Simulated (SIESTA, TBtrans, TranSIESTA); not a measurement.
**Pt(111) with the stacking steps - -: electron transport**

A study of how the conductance of Pt(111) with the stacking steps - - changes with the level of theory. The current runs along the third cell vector; the first and last atoms are layers of the leads.

Main program and level: SIESTA 5.4.2, TranSIESTA 5.4.2 and TBtrans 5.4.2; PBE, numerical atomic orbitals (DZP), PseudoDojo norm-conserving files converted to PSML; other levels are named step by step, in the first sound run; inputs show where later runs differ.

## Step 1: Set-up

The cell holds 16 atoms: 16 Pt. Its edges and angles: a = 2.807 Å, b = 2.807 Å, c = 36.673 Å, α = 90.0°, β = 90.0°, γ = 60.0°. Regions: left electrode layer, 3 atoms (3 Pt); scattering region, 10 atoms (10 Pt); right electrode layer, 3 atoms (3 Pt). The structure's axis is c.

Coordinates:

```xyz
16
Lattice="2.8072 0.0000 0.0000 1.4036 2.4311 0.0000 0.0000 0.0000 36.6733" Properties=species:S:1:pos:R:3 pbc="T T T"
Pt    0.0000    0.0000    1.1460
Pt    1.4036    0.8104    3.4381
Pt    2.8072    1.6207    5.7302
Pt    0.0000    0.0000    8.0223
Pt    1.4036    0.8104   10.3144
Pt    2.8072    1.6207   12.6064
Pt    1.4036    0.8104   14.8985
Pt    0.0000    0.0000   17.1906
Pt    1.4036    0.8104   19.4827
Pt    2.8072    1.6207   21.7748
Pt    0.0000    0.0000   24.0668
Pt    1.4036    0.8104   26.3589
Pt    2.8072    1.6207   28.6510
Pt    0.0000    0.0000   30.9431
Pt    1.4036    0.8104   33.2352
Pt    2.8072    1.6207   35.5272
```

## Step 2: Bulk run of the lead

The half-infinite leads enter through self-energies, which come from the Hamiltonian of one bulk principal layer. This run also gives the lead's Fermi level, to which the junction is matched.

ELEC.fdf

```
SystemLabel ELEC
NumberOfAtoms 3
NumberOfSpecies 1
%block ChemicalSpeciesLabel
  1 78 Pt
%endblock ChemicalSpeciesLabel
LatticeConstant 1.0 Ang
%block LatticeVectors
  2.807214 0.000000 0.000000
  1.403607 2.431119 0.000000
  0.000000 0.000000 6.876242
%endblock LatticeVectors
AtomicCoordinatesFormat Ang
%block AtomicCoordinatesAndAtomicSpecies
  0.000000 0.000000 1.146040 1
  1.403607 0.810373 3.438121 1
  2.807214 1.620746 5.730201 1
%endblock AtomicCoordinatesAndAtomicSpecies
XC.Functional GGA
XC.Authors PBE
PAO.BasisSize DZP
PAO.EnergyShift 0.01 Ry
PAO.SplitNorm 0.15
Mesh.Cutoff 300 Ry
ElectronicTemperature 300 K
Spin non-polarized
MaxSCFIterations 200
SCF.MustConverge true
SCF.DM.Tolerance 0.0001
SCF.H.Tolerance 0.001 eV
SCF.Mixer.Method Pulay
SCF.Mixer.Weight 0.05
SCF.Mixer.History 10
WriteMullikenPop 1
%block kgrid.MonkhorstPack
  10 0 0 0.0
  0 10 0 0.0
  0 0 14 0.0
%endblock kgrid.MonkhorstPack
Diag.ParallelOverK true
TS.HS.Save true
TS.DE.Save true
```

Run with:

```bash
> OMP_NUM_THREADS=1 mpirun -n 8 siesta ELEC.fdf > dzp.lead.out
```

Output:

```text
[set-up: chosen lines alone; mixer, timer, moment and ruler lines and repeats of a warning are left out throughout]
                           *  WELCOME TO SIESTA  *
reinit: Reading from file ELEC.fdf
reinit: System Label: ELEC
Semicore shell(s) with  8 electrons included in the valence for Pt
%block PAO.Basis                 # Define Basis set
# WARNING: This information might be incomplete!
Pt                    5                    # Species label, number of l-shells
 n=5   0   1                         # n, l, Nzeta
   2.496
   1.000
 n=6   0   2                         # n, l, Nzeta
   6.393      4.658
   1.000      1.000
 n=5   1   1                         # n, l, Nzeta
   2.949
   1.000
 n=6   1   1                         # n, l, Nzeta
   6.393
   1.000
 n=5   2   2                         # n, l, Nzeta
   4.859      3.270
   1.000      1.000
%endblock PAO.Basis
siesta: System type = bulk
initatomlists: Number of atoms, orbitals, and projectors:      3    57    96
redata: Spin configuration                          = none
redata: Mesh Cutoff                                 =   300.0000 Ry
redata: Max. number of SCF Iter                     =      200
Total number of electrons:    54.000000
siesta: k-grid: Number of k-points = 760
Attempting to read DM from file... Failed...
InitMesh: MESH = 30 x 30 x 72 = 64800
InitMesh: Mesh cutoff (required, used) =   300.000   303.015 Ry
[...]
iscf     Eharris(eV)        E_KS(eV)     FreeEng(eV)     dDmax    Ef(eV) dHmax(eV)
   scf:    1   -10639.025993   -10650.736373   -10650.747019  1.023445  0.455549  9.499371
   scf:    2   -10653.330022   -10652.052214   -10652.062899  0.077589  0.201280  8.519301
   scf:    3   -10659.811767   -10657.428027   -10657.440196  0.589295 -2.031822  0.131422
   scf:    4   -10657.430746   -10657.431464   -10657.443515  0.017671 -1.957826  0.176178
   scf:    5   -10657.433207   -10657.432494   -10657.444636  0.011340 -2.027985  0.036030
   scf:    6   -10657.432469   -10657.432482   -10657.444622  0.000688 -2.023915  0.042425
   scf:    7   -10657.432508   -10657.432509   -10657.444699  0.002559 -2.039741  0.004994
   scf:    8   -10657.432510   -10657.432510   -10657.444699  0.000017 -2.039779  0.004961
   scf:    9   -10657.432507   -10657.432509   -10657.444700  0.000347 -2.042224  0.000069
mix: Pulay -- inversion failed, > SVD [rank/size] 4 / 8
   scf:   10   -10657.432509   -10657.432509   -10657.444700  0.000005 -2.042193  0.000004
SCF Convergence by DM+H criterion
max |DM_out - DM_in|         :     0.0000048058
max |H_out - H_in|      (eV) :     0.0000035567
SCF cycle converged after 10 iterations
[...]
siesta: E_KS(eV) =           -10657.4325
[...]
Max    0.000008    constrained
[...]
siesta: Final energy (eV):
siesta:  Band Struct. =   -1751.852910
siesta:       Kinetic =    3038.155146
siesta:       Hartree =    1595.820461
siesta:         Edftu =       0.000000
siesta:       Eso     =       0.000000
siesta:    Ext. field =       0.000000
siesta:         Exch. =   -1821.012935
siesta:         Corr. =    -117.728332
siesta:     Bulk bias =       0.000000
siesta:   Exch.-corr. =   -1938.741267
siesta:  Ion-electron =   -6591.899805
siesta:       Ion-ion =   -6760.767043
siesta:       Ekinion =       0.000000
siesta: D3 dispersion =       0.000000
siesta:         Total =  -10657.432509
siesta:         Fermi =      -2.042193
[...]
WARNING: BASIS_ENTHALPY and BASIS_HARRIS_ENTHALPY files are deprecated. They will be removed in future releases.
[...]
Mulliken Atomic Populations:
Atom #   charge [q] valence [e]  Species
     1     0.000000   18.000000  Pt
     2    -0.000000   18.000000  Pt
     3     0.000000   18.000000  Pt
--------------------
 Total     0.000000
[...]
Job completed
Job completed
```

Elapsed: 4.1 s, on 8 MPI ranks of INTEL XEON PLATINUM 8581C at 2.30GHz (Emerald Rapids), shared host; peak memory 1.3 GiB.

Numbers from this step:

| Item | Value |
| --- | --- |
| free energy | -10657.4447 eV |
| Fermi energy | -2.042 eV |
| orbitals | 57 |
| largest coupling past the next principal layer | 0 eV |

SIESTA lists orbital radii in bohr. The longest on the lead's atoms, 6.39 bohr, is 3.38 Å, so two such orbitals overlap up to 6.77 Å; the nearest atoms of layers two apart are 9.31 Å apart. The projectors of the pseudopotentials let the Hamiltonian reach a little farther than the overlap.

The open system couples each principal layer to its neighbours alone. The stored Hamiltonian has no element past the next layer.

## Step 3: Self-consistent junction, 0 V, case PBE, DZP

This step: PBE, numerical atomic orbitals (DZP), PseudoDojo norm-conserving files converted to PSML; open system by non-equilibrium Green functions (TranSIESTA 5.4.2).

The scattering region is made self-consistent with the leads attached; the density comes from a contour in the complex plane, and the charge is free to flow in or out.

DEV.fdf

```
SystemLabel DEV
NumberOfAtoms 16
NumberOfSpecies 1
%block ChemicalSpeciesLabel
  1 78 Pt
%endblock ChemicalSpeciesLabel
LatticeConstant 1.0 Ang
%block LatticeVectors
  2.807214 0.000000 0.000000
  1.403607 2.431119 0.000000
  0.000000 0.000000 36.673289
%endblock LatticeVectors
AtomicCoordinatesFormat Ang
%block AtomicCoordinatesAndAtomicSpecies
  0.000000 0.000000 1.146040 1
  1.403607 0.810373 3.438121 1
  2.807214 1.620746 5.730201 1
  0.000000 0.000000 8.022282 1
  1.403607 0.810373 10.314363 1
  2.807214 1.620746 12.606443 1
  1.403607 0.810373 14.898524 1
  0.000000 0.000000 17.190604 1
  1.403607 0.810373 19.482685 1
  2.807214 1.620746 21.774765 1
  0.000000 0.000000 24.066846 1
  1.403607 0.810373 26.358927 1
  2.807214 1.620746 28.651007 1
  0.000000 0.000000 30.943088 1
  1.403607 0.810373 33.235168 1
  2.807214 1.620746 35.527249 1
%endblock AtomicCoordinatesAndAtomicSpecies
XC.Functional GGA
XC.Authors PBE
PAO.BasisSize DZP
PAO.EnergyShift 0.01 Ry
PAO.SplitNorm 0.15
Mesh.Cutoff 300 Ry
ElectronicTemperature 300 K
Spin non-polarized
MaxSCFIterations 200
SCF.MustConverge true
SCF.DM.Tolerance 0.002
SCF.H.Tolerance 0.03 eV
TS.SCF.DM.Tolerance 0.0001
TS.SCF.H.Tolerance 2.205e-04 Ry
SCF.Mixer.Method Pulay
SCF.Mixer.Weight 0.05
SCF.Mixer.History 10
WriteMullikenPop 1
%block kgrid.MonkhorstPack
  10 0 0 0.0
  0 10 0 0.0
  0 0 2 0.0
%endblock kgrid.MonkhorstPack
%block TS.Elecs
  Left
  Right
%endblock TS.Elecs
%block TS.Elec.Left
  HS ELEC.TSHS
  DM-init bulk
  chemical-potential Left
  semi-inf-direction -A3
  electrode-position 1
  bulk true
  Eta 0.0001 eV
  Out-of-core true
  tbt.Out-of-core false
%endblock TS.Elec.Left
%block TS.Elec.Right
  HS ELEC.TSHS
  DM-init bulk
  chemical-potential Right
  semi-inf-direction +A3
  electrode-position end -1
  bulk true
  Eta 0.0001 eV
  Out-of-core true
  tbt.Out-of-core false
%endblock TS.Elec.Right
%block TS.ChemPots
  Left
  Right
%endblock TS.ChemPots
%block TS.ChemPot.Left
  mu V/2
  contour.eq
    begin
      C-Left
      T-Left
    end
%endblock TS.ChemPot.Left
%block TS.Contour.C-Left
  part circle
  from -120.0 eV + V/2 to -10 kT + V/2
  points 40
  method g-legendre
%endblock TS.Contour.C-Left
%block TS.Contour.T-Left
  part tail
  from prev to inf
  points 10
  method g-fermi
%endblock TS.Contour.T-Left
%block TS.ChemPot.Right
  mu -V/2
  contour.eq
    begin
      C-Right
      T-Right
    end
%endblock TS.ChemPot.Right
%block TS.Contour.C-Right
  part circle
  from -120.0 eV - V/2 to -10 kT - V/2
  points 40
  method g-legendre
%endblock TS.Contour.C-Right
%block TS.Contour.T-Right
  part tail
  from prev to inf
  points 10
  method g-fermi
%endblock TS.Contour.T-Right
TS.Elecs.Neglect.Principal true
TS.Contours.Eq.Pole 2.5 eV
%block TS.Contours.nEq
  neq
%endblock TS.Contours.nEq
%block TS.Contour.nEq.neq
  part line
  from -|V|/2 - 5 kT to |V|/2 + 5 kT
  delta 0.02 eV
  method mid-rule
%endblock TS.Contour.nEq.neq
Diag.ParallelOverK true
SaveElectrostaticPotential true
DM.UseSaveDM true
SolutionMethod transiesta
TS.Voltage 0 eV
TS.SCF.dQ.Converge false
TS.Contours.nEq.Eta 0.005 eV
```

Run with:

```bash
> OMP_NUM_THREADS=1 mpirun -n 8 siesta DEV.fdf > dzp.scf0.out
```

Output:

```text
[set-up: chosen lines alone; mixer, timer, moment and ruler lines and repeats of a warning are left out throughout]
                           *  WELCOME TO SIESTA  *
reinit: Reading from file DEV.fdf
reinit: System Label: DEV
Semicore shell(s) with  8 electrons included in the valence for Pt
# WARNING: This information might be incomplete!
siesta: System type = bulk
initatomlists: Number of atoms, orbitals, and projectors:     16   304   512
redata: Spin configuration                          = none
redata: Mesh Cutoff                                 =   300.0000 Ry
redata: Max. number of SCF Iter                     =      200
Total number of electrons:   288.000000
siesta: k-grid: Number of k-points = 116
Electrode: Left has very few k-points in the semi-infinite direction, at least 20 is recommended.
ts: Voltage                                         =    0.0000 Volts
ts: Electronic temperature                          =  300.000000 K
ts: Solution method                                 =    BTD
ts:           >> Electrodes <<
ts: >> Left
ts:   Semi-infinite direction for electrode         = negative wrt. E3
ts:   Chemical shift                                =    0.000000 eV
ts:   Electronic temperature                        =  300.000000 K
ts:   Bulk H, S in electrode region                 =    T
ts: >> Right
ts:   Semi-infinite direction for electrode         = positive wrt. E3
ts:   Chemical shift                                =    0.000000 eV
ts:   Electronic temperature                        =  300.000000 K
ts:   Bulk H, S in electrode region                 =    T
ts:            >> Residual contour <<
ts:    Number of poles                              =   16
ts:          >> Equilibrium contour <<
 Left principal cell is perfect!
 Right principal cell is perfect!
Attempting to read DM, EDM from TSDE file... Failed...
Attempting to read DM from file... Failed...
transiesta: Initialization run using siesta
InitMesh: MESH = 30 x 30 x 384 = 345600
InitMesh: Mesh cutoff (required, used) =   300.000   303.015 Ry
[...]
iscf     Eharris(eV)        E_KS(eV)     FreeEng(eV)     dDmax    Ef(eV) dHmax(eV)
   scf:    1   -56741.495775   -56803.880950   -56803.941515  1.023403  0.453463 12.160427
   scf:    2   -56796.106438   -56803.856131   -56803.916192  0.106733  0.095706 59.390819
   scf:    3   -56279.159494   -56608.786838   -56608.848165  0.148706  0.276196273.771079
   scf:    4   -56735.894986   -56695.516360   -56695.577025  0.150059 -0.072237184.184509
   scf:    5   -56854.705787   -56837.910090   -56837.975109  0.504354 -2.914424  9.201626
   scf:    6   -56838.283255   -56839.176382   -56839.240306  0.063043 -3.258635  9.505838
   scf:    7   -56839.351899   -56839.466038   -56839.530620  0.012528 -3.208221  3.235643
   scf:    8   -56839.485110   -56839.525515   -56839.590113  0.004048 -3.189078  1.415739
   scf:    9   -56839.503797   -56839.520334   -56839.585058  0.001719 -3.189844  2.290805
   scf:   10   -56839.512548   -56839.516631   -56839.581377  0.001037 -3.197777  2.541313
   scf:   11   -56839.520904   -56839.519076   -56839.583813  0.000703 -3.192826  2.350411
   scf:   12   -56839.538238   -56839.530147   -56839.594940  0.001810 -3.208378  1.322788
   scf:   13   -56839.538236   -56839.534615   -56839.599529  0.002602 -3.246088  0.867400
   scf:   14   -56839.537410   -56839.536907   -56839.601905  0.001966 -3.284409  0.062363
   scf:   15   -56839.536864   -56839.536888   -56839.601904  0.000311 -3.289377  0.069122
   scf:   16   -56839.536916   -56839.536904   -56839.601917  0.000133 -3.287506  0.067800
   scf:   17   -56839.536901   -56839.536904   -56839.601927  0.000142 -3.289695  0.048175
   scf:   18   -56839.536905   -56839.536905   -56839.601937  0.000107 -3.290696  0.043303
   scf:   19   -56839.536901   -56839.536906   -56839.601950  0.000220 -3.292172  0.017319
SCF Convergence by DM+H criterion
max |DM_out - DM_in|         :     0.0002199943
max |H_out - H_in|      (eV) :     0.0173188381
SCF cycle converged after 19 iterations
[...]
*  WELCOME TO TRANSIESTA  *
[...]
transiesta: Initializing bulk DM in electrodes.
[...]
transiesta: Charge distribution, target =    288.00000
Total charge                  [Q]  :    287.99976
Device                        [D]  :    179.52254
Left                          [E1] :    53.52241
Left                 / device [C1] :     0.47803
Right                         [E2] :    53.52241
Right                / device [C2] :     0.47678
Other                         [O]  :      0.47759
Excess charge                [dQ]  : -2.38915E-04
ts-q:         D        E1        C1        E2        C2         dQ
ts-q:   179.738    53.522     0.504    53.522     0.476  0.240E+00
[...]
iscf     Eharris(eV)        E_KS(eV)     FreeEng(eV)     dDmax    Ef(eV) dHmax(eV)
ts-scf:    1   -64200.887029   -64201.869004   -64201.869004  0.012960 -3.292172 12.378503
ts-q:   189.595    53.522   -36.101    53.522     0.544 -0.264E+02
ts-scf:    2   -17757.299689   -49240.181671   -49240.181671 11.248477 -3.292172**********
[... further lines left out ...]
ts-q:   179.544    53.522     0.517    53.522     0.476  0.593E-01
ts-scf:   10   -64202.043840   -64202.087837   -64202.087837  0.001073 -3.292172  3.566622
ts-q:   179.543    53.522     0.511    53.522     0.478  0.538E-01
ts-scf:   11   -64201.805683   -64201.952320   -64201.952320  0.002963 -3.292172  3.083493
ts-q:   179.540    53.522     0.506    53.522     0.478  0.459E-01
ts-scf:   12   -64201.723642   -64201.844968   -64201.844968  0.002049 -3.292172  2.673993
ts-q:   179.522    53.522     0.474    53.522     0.477 -0.510E-02
ts-scf:   13   -64200.401420   -64201.198111   -64201.198111  0.020131 -3.292172  0.280965
ts-q:   179.523    53.522     0.478    53.522     0.477  0.813E-03
ts-scf:   14   -64201.445279   -64201.318526   -64201.318526  0.001806 -3.292172  0.072652
ts-q:   179.523    53.522     0.478    53.522     0.477  0.879E-03
ts-scf:   15   -64201.336312   -64201.327383   -64201.327383  0.000279 -3.292172  0.040671
ts-q:   179.522    53.522     0.478    53.522     0.477  0.506E-03
ts-scf:   16   -64201.378401   -64201.353132   -64201.353132  0.000807 -3.292172  0.034699
ts-q:   179.523    53.522     0.478    53.522     0.478  0.561E-03
ts-scf:   17   -64201.334997   -64201.344043   -64201.344043  0.000664 -3.292172  0.022567
ts-q:   179.522    53.522     0.478    53.522     0.478  0.982E-03
ts-scf:   18   -64201.405380   -64201.374457   -64201.374457  0.000713 -3.292172  0.011474
ts-q:   179.522    53.522     0.479    53.522     0.478  0.114E-02
ts-scf:   19   -64201.407233   -64201.390745   -64201.390745  0.000317 -3.292172  0.006434
ts-q:   179.522    53.522     0.479    53.522     0.478  0.110E-02
ts-scf:   20   -64201.392104   -64201.391450   -64201.391450  0.000074 -3.292172  0.005067
ts-q:   179.522    53.522     0.478    53.522     0.478  0.110E-02
ts-scf:   21   -64201.396187   -64201.393823   -64201.393823  0.000089 -3.292172  0.002632
SCF Convergence by DM+H criterion
max |DM_out - DM_in|         :     0.0000887097
max |H_out - H_in|      (eV) :     0.0026324181
     Q(TS) - Q(dev)          :     0.0010959955
SCF cycle converged after 21 iterations
[...]
siesta: E_KS(eV) =           -56839.5724
[...]
Max    0.247965    constrained
[...]
Max    0.145256    constrained
[...]
transiesta: Charge distribution, target =    288.00000
Total charge                  [Q]  :    288.00110
Device                        [D]  :    179.52235
Left                          [E1] :    53.52241
Left                 / device [C1] :     0.47850
Right                         [E2] :    53.52241
Right                / device [C2] :     0.47784
Other                         [O]  :      0.47759
Excess charge                [dQ]  :  1.09600E-03
[...]
siesta: Final energy (eV):
siesta:  Band Struct. =   -9703.266889
siesta:       Kinetic =   16204.253430
siesta:       Hartree =    8151.169454
siesta:         Edftu =       0.000000
siesta:       Eso     =       0.000000
siesta:    Ext. field =       0.000000
siesta:         Exch. =   -9712.187766
siesta:         Corr. =    -627.887508
siesta:     Bulk bias =       0.000000
siesta:   Exch.-corr. =  -10340.075274
siesta:  Ion-electron =  -34797.708304
siesta:       Ion-ion =  -36057.211682
siesta:       Ekinion =       0.000000
siesta: D3 dispersion =       0.000000
siesta:         Total =  -56839.572376
ts:         E-dN  =       0.000000
ts:     Band Stru =   -6065.610751
ts:       Kinetic =   10135.022847
ts:      Ion-elec =  -36090.299169
ts:         Total =  -64201.393823
siesta:         Fermi =      -3.292172
siesta: Atomic forces (eV/Ang):
siesta:      1   -0.000000   -0.000000    0.000200
siesta:      2    0.000000    0.000000    0.003025
siesta:      3   -0.000004   -0.000002    0.244013
siesta:      4   -0.000002   -0.000001    0.002181
siesta:      5    0.000002    0.000001   -0.145167
siesta:      6    0.000001    0.000001    0.013611
siesta:      7   -0.000000    0.000000    0.000067
siesta:      8   -0.000001   -0.000001   -0.013658
siesta:      9   -0.000002   -0.000001    0.145256
siesta:     10    0.000003    0.000002   -0.015813
siesta:     11    0.000000    0.000000   -0.005598
siesta:     12    0.000002    0.000002    0.002364
siesta:     13    0.000002    0.000001    0.023730
siesta:     14   -0.000002   -0.000001   -0.247965
siesta:     15   -0.000000    0.000000   -0.005732
siesta:     16    0.000000    0.000000   -0.000533
siesta: ----------------------------------------
siesta:    Tot   -0.000000   -0.000000   -0.000019
[...]
WARNING: BASIS_ENTHALPY and BASIS_HARRIS_ENTHALPY files are deprecated. They will be removed in future releases.
[...]
Mulliken Atomic Populations:
Atom #   charge [q] valence [e]  Species
     1     0.000000   18.000000  Pt
     2     0.000010   17.999990  Pt
     3    -0.000463   18.000463  Pt
     4     0.000081   17.999919  Pt
     5     0.005815   17.994185  Pt
     6    -0.011614   18.011614  Pt
     7     0.011478   17.988522  Pt
     8    -0.011587   18.011587  Pt
     9     0.005757   17.994243  Pt
    10    -0.000175   18.000175  Pt
    11    -0.000197   18.000197  Pt
    12     0.000005   17.999995  Pt
    13    -0.000084   18.000084  Pt
    14    -0.000123   18.000123  Pt
    15     0.000000   18.000000  Pt
    16     0.000000   18.000000  Pt
--------------------
 Total    -0.001096
[...]
Job completed
Job completed
```

Run time: 59 s. Hardware: 8 MPI ranks; peak memory 1.7 GiB.

This step gave:

```
orbitals                         : 304
excess charge of the open region : 0.0011 e
```

The open region is not held to a fixed charge; it ends 0.0011 electron over neutrality, which is small.

(Continued in part 2 of 3.)

[Logs are printed without paths, hosts, clocks, repeated set-up lines and the standing remarks that a program may print on its own settings, such as how far it seeks lower states.]

[Hosts, paths, dates, database ids (printed as entryN), source tags and the programs' standing remarks are cut or masked in the printed files.]

[The hand estimate by Mott's formula is printed only where it lies within 25 % of the full integral.]
